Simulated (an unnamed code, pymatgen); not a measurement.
# What does NaCuNiS2 look like in a diffractometer?

Space group I-4m2 (no. 119), a = 3.7630 Å, c = 12.0569 Å.

```csv
site,atom,x,y,z
2d,Cu,1/2,0,1/4
2c,Ni,0,1/2,1/4
4e,S,0,0,0.3605
2a,Na,0,0,0
```

The structure is made up (other elements in a known structure type) and was relaxed with DFT (PBE) in that symmetry; it need not be stable.

Q: Which lines appear with neutrons of λ = 1.1545 Å between 0° and 50°, and how strong are they (lines of intensity 1 or more; isotropic B of 1.21 Å² (Cu), 1.11 Å² (Ni), 1.35 Å² (S) and 1.27 Å² (Na))?

```tsv
2θ (°)	d (Å)	I	hkl
10.989	6.0284	91.0	002
18.495	3.5921	3.6	101
22.082	3.0142	24.7	004
24.262	2.7469	24.3	103
25.059	2.6608	10.9	110
27.435	2.4343	100.0	112
33.036	2.0303	5.8	105
33.388	2.0095	5.1	006
33.642	1.9948	59.2	114
35.734	1.8815	49.9	200
37.495	1.7960	28.9	202
40.528	1.6667	1.4	211
42.198	1.6036	56.4	116
42.406	1.5961	24.9	204
43.663	1.5523	13.7	213
45.041	1.5071	13.5	008
49.454	1.3800	4.8	215
49.707	1.3734	8.7	206
```

The strongest lines are 112 at 27.43°, 002 at 10.99° and 114 at 33.64°. These are simulated lines (pymatgen; kinematic powder neutron diffraction, constant wavelength, bound coherent scattering lengths of natural elements, Lorentz factor 1/(sin² θ cos θ), nuclear scattering alone).

Intensity goes as |F|² × multiplicity × Lorentz factor, with F = Σ b exp(−B s²) × Σ exp 2πi(hx + ky + lz) over the elements, s = sin θ/λ (b in fm):

| hkl | s (Å⁻¹) | Cu: b·T × phase sum | Ni: b·T × phase sum | S: b·T × phase sum | Na: b·T × phase sum | abs F | m | L | I |
| --- | --- | --- | --- | --- | --- | --- | --- | --- | --- |
| 112 | 0.205 | 7.33 × (2.00) | 9.83 × (2.00) | 2.69 × (-0.73) | 3.44 × (2.00) | 39.3 | 8 | 18.3 | 100.0 |
| 114 | 0.251 | 7.15 × (-2.00) | 9.61 × (-2.00) | 2.62 × (-3.74) | 3.35 × (2.00) | 36.6 | 8 | 12.5 | 59.2 |
| 116 | 0.312 | 6.86 × (2.00) | 9.25 × (2.00) | 2.50 × (2.08) | 3.21 × (2.00) | 43.8 | 8 | 8.3 | 56.4 |

For 112, |F| is 76 % of what all atoms in phase would give; for 114 it is 72 %.

What the underlying runs cost (NaCuNiS2), all on 4 threads of Intel Xeon Platinum 8488C (Sapphire Rapids), shared host:

| program | run | level | atoms | k-mesh | cutoff | wall time |
| --- | --- | --- | --- | --- | --- | --- |
| pymatgen | neutron powder pattern | – | – | – | – | 2 s |
| unnamed code | cell relaxation | PBE, spin-polarised | 5 | 10×10×10 | 420 eV | 1.7 min |

[Logs are printed without paths, hosts, clocks, repeated set-up lines and the standing remarks that a program may print on its own settings, such as how far it seeks lower states.]

[A formula made up here can match a known compound.]
